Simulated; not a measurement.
# Simulated STM of Cr monolayer on Rh(100), started ferromagnetic, part 2 of 5

Wanted: filled- and empty-state images of Cr monolayer on Rh(100), started ferromagnetic.

Plane-wave DFT, PBE, built-in PAW (the session's first sound run).

So far, work function, upper face (eV): step 2 (relaxing the slab) 3.98.

In doubt: warnings of the run leave room for a lower electronic state, so energies may not be the lowest and differences between runs may mislead.

**3. Band densities for the images**

This step: plane-wave DFT, PBE, built-in PAW; Tersoff-Hamann images.

In the Tersoff-Hamann model the current follows the density of the states between the Fermi level and the bias, at the tip's place. That density is a faint tail, so the mesh is dense, empty bands are added and converged tightly, and narrow windows give the spectrum.

input.yaml

```yaml
crystal:
  lattice:
    - [3.8, 0.0, 0.0]
    - [0.0, 3.8, 0.0]
    - [0.0, 0.0, 24.575915493]
  atoms:
    - { symbol: Rh, position: [0.0, 0.0, 0.3458670747] }
    - { symbol: Rh, position: [0.5, 0.5, 0.3458670747] }
    - { symbol: Rh, position: [0.0, 0.5, 0.4231785385] }
    - { symbol: Rh, position: [0.5, 0.0, 0.4231785385] }
    - { symbol: Rh, position: [0.0, 0.0, 0.5004724085] }
    - { symbol: Rh, position: [0.5, 0.5, 0.5004724085] }
    - { symbol: Rh, position: [0.0, 0.5, 0.583591641] }
    - { symbol: Rh, position: [0.5, 0.0, 0.583591641] }
    - { symbol: Cr, position: [0.0, 0.0, 0.6520519467], spin: 3.0 }
    - { symbol: Cr, position: [0.5, 0.5, 0.6520519467], spin: 3.0 }
magnetization:
  spin_polarized: true
kpoints:
  mp_grid: { grid: [16, 16, 1] }
hamiltonian:
  xc: pbe
scf:
  occupations: { method: fermi_dirac, width: 0.05 }
  convergence: { dr2_threshold: 1.0e-09 }
  n_extra_bands: 22
efield:
  axis: 3
  dipole_correction: true
  ramp_position: 0.97
  ramp_width: 0.06
output:
  band_densities:
    - { e_range: [-0.1, 0] }
    - { e_range: [-0.5, 0] }
    - { e_range: [-1.0, 0] }
    - { e_range: [0, 0.1] }
    - { e_range: [0, 0.5] }
    - { e_range: [0, 1.0] }
    - { e_range: [-2.0, -1.8] }
    - { e_range: [-1.8, -1.6] }
    - { e_range: [-1.6, -1.4] }
    - { e_range: [-1.4, -1.2] }
    - { e_range: [-1.2, -1.0] }
    - { e_range: [-1.0, -0.8] }
    - { e_range: [-0.8, -0.6] }
    - { e_range: [-0.6, -0.4] }
    - { e_range: [-0.4, -0.2] }
    - { e_range: [-0.2, 0.0] }
    - { e_range: [0.0, 0.2] }
    - { e_range: [0.2, 0.4] }
    - { e_range: [0.4, 0.6] }
    - { e_range: [0.6, 0.8] }
    - { e_range: [0.8, 1.0] }
    - { e_range: [1.0, 1.2] }
    - { e_range: [1.2, 1.4] }
    - { e_range: [1.4, 1.6] }
    - { e_range: [1.6, 1.8] }
    - { e_range: [1.8, 2.0] }
  band_residual_tolerance: 0.0001
  dos: { projected: true, e_range: [-5, 4] }
  write_potential: true
  write_density: true
  volumetric_format: npy
```

The run is started by

```sh
$ dft run input.yaml --threads 4 --pin off --max-ram 12288MiB --backend cpu --events-out ev --progress --plain --runs-dir out
```

Numbers of over 12 decimals in the logs are rounded to 6 here.

The program printed:

```text
[...]
Crystal: 10 atoms, lattice volume = 354.876 Å³
Basis set: ecut = 420 eV, 6923 PW (Γ)
Bands: 104, of which v1, the nominal top of the filled ones, is band 82 counted from 1 (81 counted from 0)
Symmetry: 16 space group operations
k-points: 45 of 256
[...]
Starting moments: Σ|m| = 6 μB on 2 of 10 sites
[...]
SCF iter   1: F=—  HF=-57980.466717 eV  |F-HF|=—  |Δ(HF+E_count)|=         —  Δρ=6.44e-2 (↑6.44e-2 ↓3.33e-2)  dr2=2.98e1  dr2_m=3.65e0  M=2.779 μB ∫|m|=3.155 μB  β_m=0.56  ethr=3.10e-3  p=-0.000 e·Å  D=-2.59e-7 V/Å  ΔV_dip=0.00 eV  dr2_dipole=5.47e-2  V_vac-E_F(+/−)=5.81/5.81 eV  ⟨swp⟩=7.7  Hψ=40095  notcnv=0  defer=101
[...]
SCF iter  26: F=-57973.511865 eV  HF=-57973.511865 eV  |F-HF|=5.75e-10  |Δ(HF+E_count)|=    0.00e0  Δρ=1.13e-7 (↑1.13e-7 ↓8.30e-8)  dr2=7.00e-11  dr2_m=2.57e-11  M=6.380 μB ∫|m|=7.530 μB  ethr=1.00e-12  p=0.088 e·Å  D=4.47e-2 V/Å  ΔV_dip=-1.10 eV  dr2_dipole=1.42e-11  V_vac-E_F(+/−)=3.92/5.02 eV  ⟨swp⟩=2.7  Hψ=23896  notcnv=0
SCF 1 converged in 26 iterations: F = -57973.511865 eV  dr2 = 7.00e-11
[...]
at 3 of the mixer's solves, the last at iteration 9, it left a direction of its history that read negative out of its fit and stepped the other way along it
[...]
NSCF: frozen V_eff on 43 k-points
efield: sawtooth ramp at fractional position 0.9700 (kept from the solve that this one continues, or follows in the run), width 0.0600; the density the first Hamiltonian is built on has a dipole p = 0.088 e·Å; the dipole correction subtracts the counter field D = 4.47e-2 V/Å, which shifts the + side's vacuum level by -1.10 eV against the − side's; the planar-averaged density in the ramp window peaks in size at 2.7e-6 e/Å³
SCF converged after 26 iterations
Magnetization: 6.3798 μB (85.1899 up, 78.8101 down)
Absolute magnetization: 7.5170 μB (∫|ρ↑−ρ↓|, with the PAW one-centre terms)
[...]
Per-site moments (μB) at R_I (Å): [(-0.045562, 1.108390), (-0.045562, 1.108390), (-0.034857, 1.108264), (-0.034857, 1.108264), (-0.040420, 1.108264), (-0.040420, 1.108264), (-0.095462, 1.046866), (-0.095462, 1.046866), (2.813927, 1.046866), (2.813927, 1.046866)]
Free energy (F): -57973.511865 eV
[...]
Internal energy: -57973.402159 eV  (E = F + TS)
E sigma→0 (E₀):  -57973.457012 eV
Entropy (-TS):   -0.109706 eV (-10.971 meV/atom)
Fermi energy:    5.528100 eV
Dipole field:    D = 0.044662 V/Å  (p = 0.087589 e·Å, saw-weighted, corrected)
Work function:   Φ+ = 3.9187 eV   Φ− = 5.0163 eV
[...]
--- Band table (eV; the first three rows and the last of 90) ---
  k-point 0 ↑: bands = [... 78 lower, 5.5935, 5.5935, 5.6128, 5.6889, 5.6889, 5.7775, 5.8554, 6.0537, ... 18 higher]
  k-point 1 ↑: bands = [... 78 lower, 5.4145, 5.5473, 5.5515, 5.6861, 5.6955, 5.7558, 5.8401, 5.9609, ... 18 higher]
  k-point 2 ↑: bands = [... 78 lower, 5.4091, 5.4326, 5.5046, 5.5468, 5.6782, 5.6788, 5.6910, 5.7985, ... 18 higher]
  k-point 44 ↓: bands = [... 78 lower, 5.8053, 5.8053, 5.8074, 5.8074, 5.8890, 5.8890, 6.4626, 6.4626, ... 18 higher]
--- Band densities, each state counted as filled ---
  window                                       electrons  max residual (eV)  cut levels
  e_range: [-0.1, 0]                 0.554688 + 0.375000             2.4e-6           0
  e_range: [-0.5, 0]                 3.765625 + 2.855469             2.4e-6           0
  e_range: [-1, 0]                   8.625000 + 6.453125             2.4e-6           0
  e_range: [0, 0.1]                  0.777344 + 0.781250             2.6e-6           0
  e_range: [0, 0.5]                  4.566406 + 4.476562             1.3e-5           0
  e_range: [0, 1]                    7.941406 + 8.011719             4.6e-5           0
  e_range: [-2, -1.8]                1.757812 + 1.519531             1.9e-6           0
  e_range: [-1.8, -1.6]              1.953125 + 1.296875             2.1e-6           0
  e_range: [-1.6, -1.4]              1.871094 + 1.390625             2.1e-6           0
  e_range: [-1.4, -1.2]              1.550781 + 1.300781             2.0e-6           0
  e_range: [-1.2, -1]                1.554688 + 0.945312             2.0e-6           0
  e_range: [-1, -0.8]                1.953125 + 1.578125             2.1e-6           0
  e_range: [-0.8, -0.6]              1.824219 + 1.277344             2.0e-6           0
  e_range: [-0.6, -0.4]              2.054688 + 1.496094             2.0e-6           0
  e_range: [-0.4, -0.2]              1.519531 + 1.117188             2.1e-6           0
  e_range: [-0.2, 0]                 1.273438 + 0.984375             2.4e-6           0
  e_range: [0, 0.2]                  1.652344 + 1.605469             3.6e-6           0
  e_range: [0.2, 0.4]                1.953125 + 1.839844             8.9e-6           0
  e_range: [0.4, 0.6]                1.847656 + 2.136719             4.3e-5           0
  e_range: [0.6, 0.8]                1.906250 + 1.507812             4.4e-5           0
  e_range: [0.8, 1]                  0.582031 + 0.921875             4.6e-5           0
  e_range: [1, 1.2]                  0.285156 + 0.886719             4.1e-5           0
  e_range: [1.2, 1.4]                0.453125 + 0.679688             2.4e-5           0
  e_range: [1.4, 1.6]                0.191406 + 0.691406             3.7e-5           0
  e_range: [1.6, 1.8]                0.460938 + 0.722656             8.4e-6           0
  e_range: [1.8, 2]                  0.218750 + 0.484375             6.4e-6           0
```

Run time: 7.7 min. Hardware: 4 threads of Arm Neoverse V1, shared host; peak memory 3.4 GiB.

This step gave:

* energy at zero smearing: -57973.4570 eV
* total moment: 6.380 μB
* work function, upper face: 3.919 eV
* work function, lower face: 5.016 eV
* dipole along the normal: 0.08759 e·Å
* decay constant at -0.1 V: 1.060 Å⁻¹
* decay constant at -0.5 V: 1.133 Å⁻¹
* decay constant at -1 V: 1.156 Å⁻¹
* decay constant at +0.1 V: 1.104 Å⁻¹
* decay constant at +0.5 V: 1.092 Å⁻¹
* decay constant at +1 V: 0.9701 Å⁻¹
* step between the vacuum levels: -1.098 eV

Tip height over the top atom over a1 and a2. Constant current at the density 1.598e-03 e/Å^3, sample bias +1 V.

Ten even steps from '_' (2.984 Å) to '@' (3.010 Å):
```
______..::==++**##%%@@@@@@@@@@@@@@@@%%##**++==::..____
____..::--==++**##%%@@@@@@@@@@@@@@@@%%##**++==--::..__
....::----==++**##%%%%@@@@@@@@@@@@%%%%##**++==----::..
::::----==++****##%%%%%%%%%%%%%%%%%%%%##****++==----::
--======++++****####%%%%%%%%%%%%%%%%####****++++======
++++++++************################************++++++
**************************++++************************
############******++++++++====++++++++******##########
%%%%%%%%%%##****++++==------------==++++****##%%%%%%%%
@@@@@@%%%%%%##**++==----::::::::----==++**##%%%%%%@@@@
@@@@@@@@%%%%##**++----::........::----++**##%%%%@@@@@@
@@@@@@@@%%%%##**++--::..________..::--++**##%%%%@@@@@@
@@@@@@@@%%%%##++==--::..________..::--==++##%%%%@@@@@@
@@@@@@@@%%%%##++==--::..________..::--==++##%%%%@@@@@@
@@@@@@@@%%%%##**++--::..________..::--++**##%%%%@@@@@@
@@@@@@@@%%%%##**++----::........::----++**##%%%%@@@@@@
@@@@@@%%%%%%##**++==----::::::::----==++**##%%%%%%@@@@
%%%%%%%%%%##****++++==------------==++++****##%%%%%%%%
############******++++++++====++++++++******##########
**************************++++************************
++++++++************################************++++++
--======++++****####%%%%%%%%%%%%%%%%####****++++======
::::----==++****##%%%%%%%%%%%%%%%%%%%%##****++==----::
....::----==++**##%%%%@@@@@@@@@@@@%%%%##**++==----::..
____..::--==++**##%%@@@@@@@@@@@@@@@@%%##**++==--::..__
______..::==++**##%%@@@@@@@@@@@@@@@@%%##**++==::..____
______..::--++**##%%@@@@@@@@@@@@@@@@%%##**++--::..____
```
Columns: a1 from 0 to 0.963; rows upwards: a2 from 0 to 0.963.

Tip height over the top atom over a1 and a2. Constant current at the density 2.579e-05 e/Å^3, sample bias -0.1 V.

Ten even steps from '_' (2.93 Å) to '@' (3.06 Å):
```
@@@@@@%%%%##**++==--::..________..::--==++**##%%%%@@@@
@@@@@@%%%%##**++==--::....____....::--==++**##%%%%@@@@
@@%%%%%%####**++==----::........::----==++**####%%%%%%
%%%%%%####****++====----::::::::----====++****####%%%%
########******++++======--------======++++******######
**************++++++++++========++++++++++************
++++++++++++++++++++****++++++++****++++++++++++++++++
==========++++++**********####**********++++++========
--------====++++****################****++++====------
::::::----==++****####%%%%%%%%%%%%####****++==----::::
......::--==++****##%%%%@@@@@@@@%%%%##****++==--::....
____....::--==++**##%%@@@@@@@@@@@@%%##**++==--::....__
______..::--==++####%%@@@@@@@@@@@@%%####++==--::..____
______..::--==++####%%@@@@@@@@@@@@%%####++==--::..____
____....::--==++**##%%@@@@@@@@@@@@%%##**++==--::....__
......::--==++****##%%%%@@@@@@@@%%%%##****++==--::....
::::::----==++****####%%%%%%%%%%%%####****++==----::::
--------====++++****################****++++====------
==========++++++**********####**********++++++========
++++++++++++++++++++****++++++++****++++++++++++++++++
**************++++++++++========++++++++++************
########******++++======--------======++++******######
%%%%%%####****++====----::::::::----====++****####%%%%
@@%%%%%%####**++==----::........::----==++**####%%%%%%
@@@@@@%%%%##**++==--::....____....::--==++**##%%%%@@@@
@@@@@@%%%%##**++==--::..________..::--==++**##%%%%@@@@
@@@@@@@@%%##**++==--::..________..::--==++**##%%@@@@@@
```
Columns: a1 from 0 to 0.963; rows upwards: a2 from 0 to 0.963.

Tip height over the top atom over a1 and a2. Constant current at the density 2.853e-05 e/Å^3, sample bias -0.1 V, tip polarisation 0.4 along the up spin.

Ten even steps from '0' (2.90 Å) to '9' (3.07 Å):
```
999987654321000012345678999
999887654321100112345678899
998877654332111123345677889
888777655433222233455677788
777776655444433444455667777
666666655555555555555666666
555555556666666666665555555
444455566667777776666555444
333344566777788777766544333
222334566778888887766543322
111234567788999988776543211
001124567789999998776542110
000123567889999998876532100
000123567889999998876532100
001124567789999998776542110
111234567788999988776543211
222334566778888887766543322
333344566777788777766544333
444455566667777776666555444
555555556666666666665555555
666666655555555555555666666
777776655444433444455667777
888777655433222233455677788
998877654332111123345677889
999887654321100112345678899
999987654321000012345678999
999987654321000012345678999
```
Columns: a1 from 0 to 0.963; rows upwards: a2 from 0 to 0.963.

Tip height over the top atom over a1 and a2. Constant current at the density 1.194e-06 e/Å^3, sample bias -0.1 V, tip polarisation 0.4 along the up spin.

Ten even steps from '0' (4.475 Å) to '9' (4.521 Å):
```
999887654311000011345678899
999887654321100112345678899
888876654322111122345667888
888776654433222233445667788
777666555443333334455566677
666665555554444445555556666
555555555555555555555555555
444445555666666666655554444
233344556677777777665544333
112234556778888887765543221
111233456788999988765433211
001123456789999998765432110
000123456789999998765432100
000123456789999998765432100
001123456789999998765432110
111233456788999988765433211
112234556778888887765543221
233344556677777777665544333
444445555666666666655554444
555555555555555555555555555
666665555554444445555556666
777666555443333334455566677
888776654433222233445667788
888876654322111122345667888
999887654321100112345678899
999887654311000011345678899
999887654211000011245678899
```
Columns: a1 from 0 to 0.963; rows upwards: a2 from 0 to 0.963.

Density over a1 and a2. Constant height 4.5 Å over the top atom, sample bias +0.1 V, tip polarisation 0.4 along the up spin.

Values in units of 1e-6 e/Å³, 12 rows by 16 columns, each cell a mean:
```
2.9 2.9 2.9 2.9 2.9 2.8 2.8 2.8 2.8 2.8 2.8 2.8 2.9 2.9 2.9 2.9
2.9 2.9 2.9 2.9 2.9 2.8 2.8 2.8 2.8 2.8 2.8 2.8 2.9 2.9 2.9 2.9
2.9 2.9 2.9 2.9 2.9 2.9 2.9 2.9 2.9 2.9 2.9 2.9 2.9 2.9 2.9 2.9
2.8 2.8 2.8 2.9 2.9 2.9 2.9 2.9 2.9 2.9 2.9 2.9 2.9 2.9 2.8 2.8
2.8 2.8 2.8 2.8 2.9 2.9 2.9 2.9 2.9 2.9 2.9 2.9 2.9 2.8 2.8 2.8
2.8 2.8 2.8 2.8 2.9 2.9 2.9 2.9 2.9 2.9 2.9 2.9 2.9 2.8 2.8 2.8
2.8 2.8 2.8 2.8 2.9 2.9 2.9 2.9 2.9 2.9 2.9 2.9 2.9 2.8 2.8 2.8
2.8 2.8 2.8 2.8 2.9 2.9 2.9 2.9 2.9 2.9 2.9 2.9 2.9 2.8 2.8 2.8
2.9 2.9 2.9 2.9 2.9 2.9 2.9 2.9 2.9 2.9 2.9 2.9 2.9 2.9 2.9 2.9
2.9 2.9 2.9 2.9 2.9 2.9 2.8 2.8 2.8 2.8 2.8 2.9 2.9 2.9 2.9 2.9
2.9 2.9 2.9 2.9 2.9 2.8 2.8 2.8 2.8 2.8 2.8 2.8 2.9 2.9 2.9 2.9
2.9 2.9 2.9 2.9 2.9 2.8 2.8 2.8 2.8 2.8 2.8 2.8 2.9 2.9 2.9 2.9
```
Columns: a1 from 0 to 0.963; rows upwards: a2 from 0 to 0.963.

The local density of states 4 A over the top atom by energy, zero at the Fermi level; values in e/(Å³ eV):

| energy (eV) | mean over the cell | over the first top atom | over the second top atom | over Cr (atom 9) | over Rh (atom 7) |
| --- | --- | --- | --- | --- | --- |
| -1.90 | 2.6e-5 | 2.5e-5 | 2.5e-5 | 2.5e-5 | 2.7e-5 |
| -1.70 | 1.7e-5 | 1.8e-5 | 1.8e-5 | 1.8e-5 | 1.7e-5 |
| -1.50 | 8.1e-5 | 8.0e-5 | 8.0e-5 | 8.0e-5 | 8.0e-5 |
| -1.30 | 7.6e-5 | 7.6e-5 | 7.6e-5 | 7.6e-5 | 7.6e-5 |
| -1.10 | 4.3e-5 | 4.3e-5 | 4.3e-5 | 4.3e-5 | 4.3e-5 |
| -0.90 | 6.0e-5 | 6.4e-5 | 6.4e-5 | 6.4e-5 | 5.7e-5 |
| -0.70 | 5.3e-5 | 5.8e-5 | 5.8e-5 | 5.8e-5 | 4.9e-5 |
| -0.50 | 5.3e-5 | 6.0e-5 | 6.0e-5 | 6.0e-5 | 4.6e-5 |
| -0.30 | 3.6e-5 | 4.1e-5 | 4.1e-5 | 4.1e-5 | 3.2e-5 |
| -0.10 | 3.2e-5 | 3.4e-5 | 3.4e-5 | 3.4e-5 | 2.9e-5 |
| -0.05 | 3.2e-5 | 3.4e-5 | 3.4e-5 | 3.4e-5 | 3.0e-5 |
| 0.05 | 9.6e-5 | 9.7e-5 | 9.7e-5 | 9.7e-5 | 9.4e-5 |
| 0.10 | 1.1e-4 | 1.1e-4 | 1.1e-4 | 1.1e-4 | 1.1e-4 |
| 0.30 | 1.3e-4 | 1.3e-4 | 1.3e-4 | 1.3e-4 | 1.4e-4 |
| 0.50 | 3.0e-4 | 2.9e-4 | 2.9e-4 | 2.9e-4 | 3.0e-4 |
| 0.70 | 4.0e-4 | 4.0e-4 | 4.0e-4 | 4.0e-4 | 4.0e-4 |
| 0.90 | 2.4e-4 | 2.4e-4 | 2.4e-4 | 2.4e-4 | 2.4e-4 |
| 1.10 | 7.9e-5 | 7.8e-5 | 7.8e-5 | 7.8e-5 | 7.8e-5 |
| 1.30 | 2.7e-4 | 2.7e-4 | 2.7e-4 | 2.7e-4 | 2.6e-4 |
| 1.50 | 9.2e-5 | 9.5e-5 | 9.5e-5 | 9.5e-5 | 8.7e-5 |
| 1.70 | 5.1e-4 | 5.3e-4 | 5.3e-4 | 5.3e-4 | 4.9e-4 |
| 1.90 | 1.8e-4 | 2.0e-4 | 2.0e-4 | 2.0e-4 | 1.7e-4 |

Table of spin polarisation of the vacuum states at 4 A by energy, zero at the Fermi level:

| energy (eV) | mean over the cell | over the first top atom | over the second top atom | over Cr (atom 9) | over Rh (atom 7) |
| --- | --- | --- | --- | --- | --- |
| -1.90 | 0.934 | 0.932 | 0.932 | 0.932 | 0.935 |
| -1.70 | 0.615 | 0.624 | 0.624 | 0.624 | 0.601 |
| -1.50 | 0.967 | 0.968 | 0.968 | 0.968 | 0.966 |
| -1.30 | 0.953 | 0.952 | 0.952 | 0.952 | 0.953 |
| -1.10 | 0.887 | 0.889 | 0.889 | 0.889 | 0.884 |
| -0.90 | 0.842 | 0.854 | 0.854 | 0.854 | 0.830 |
| -0.70 | 0.873 | 0.888 | 0.887 | 0.888 | 0.855 |
| -0.50 | 0.714 | 0.752 | 0.752 | 0.752 | 0.665 |
| -0.30 | 0.321 | 0.410 | 0.409 | 0.410 | 0.211 |
| -0.10 | 0.260 | 0.327 | 0.326 | 0.327 | 0.183 |
| -0.05 | 0.235 | 0.285 | 0.285 | 0.285 | 0.176 |
| 0.05 | -0.233 | -0.166 | -0.167 | -0.166 | -0.304 |
| 0.10 | -0.313 | -0.246 | -0.247 | -0.246 | -0.381 |
| 0.30 | -0.548 | -0.488 | -0.489 | -0.488 | -0.601 |
| 0.50 | -0.761 | -0.746 | -0.746 | -0.746 | -0.775 |
| 0.70 | -0.765 | -0.755 | -0.755 | -0.755 | -0.777 |
| 0.90 | -0.443 | -0.428 | -0.428 | -0.428 | -0.460 |
| 1.10 | -0.596 | -0.580 | -0.580 | -0.580 | -0.612 |
| 1.30 | 0.658 | 0.662 | 0.662 | 0.662 | 0.657 |
| 1.50 | -0.524 | -0.527 | -0.527 | -0.527 | -0.517 |
| 1.70 | 0.429 | 0.413 | 0.413 | 0.413 | 0.443 |
| 1.90 | -0.364 | -0.371 | -0.371 | -0.371 | -0.359 |

(Part 2 of 5 ends here.)

[Logs are printed without paths, hosts, clocks, repeated set-up lines and the standing remarks that a program may print on its own settings, such as how far it seeks lower states.]

[Hosts, paths, dates, database ids (printed as entryN), source tags and the programs' standing remarks are cut or masked in the printed files.]
